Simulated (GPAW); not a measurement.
Some values are withheld and marked by numbers in brackets.

Screening of a field by 1T-HfTe2 monolayer. The cell holds 3 atoms: 2 Te and 1 Hf. Its edges and angles: a = 3.976 Å, b = 3.976 Å, c = 21.537 Å, α = 90.0°, β = 90.0°, γ = 120.0°. Vacuum lies along c. The calculation used GPAW, PAW setups; slab in vacuum (and 2 further levels or steps) in GPAW 26.7.0, with mode pw, cutoff 400 eV, PBE, k mesh (9, 9), fermi-dirac smearing, smearing width 0.05 eV, nbands 160, dipole on, probe 6.8 Å, vac 9 Å in one of its runs. The work function, upper and lower face is 4.778 and 4.769 eV, the dipole along the normal is -0.0013 e Å, near the numerical noise and the induced dipole per field is [1]. The out-of-plane polarisability per area, α/(ε0 A) is 6.04 Å. It took 9 runs, 16 min in all on 1 thread of Arm Neoverse V2, shared host (the runs of this entry). The layer's cell and atoms come from the relaxation; spin-orbit coupling and temperature are left out.

**Question.** What are the withheld values?

[1] induced dipole per field (1T-HfTe2 monolayer): 0.457 e Å per V/Å. The field induces 0.457 e Å per V/Å, a polarisable thickness α/(ε0 A) of 6.04 Å beside 3.54 Å between the outermost nuclei. A perfect conductor would give the distance between its two image planes; a dielectric of thickness t gives t(1 - 1/ε).

[Hosts, paths, dates, database ids (printed as entryN), source tags and the programs' standing remarks are cut or masked in the printed files.]
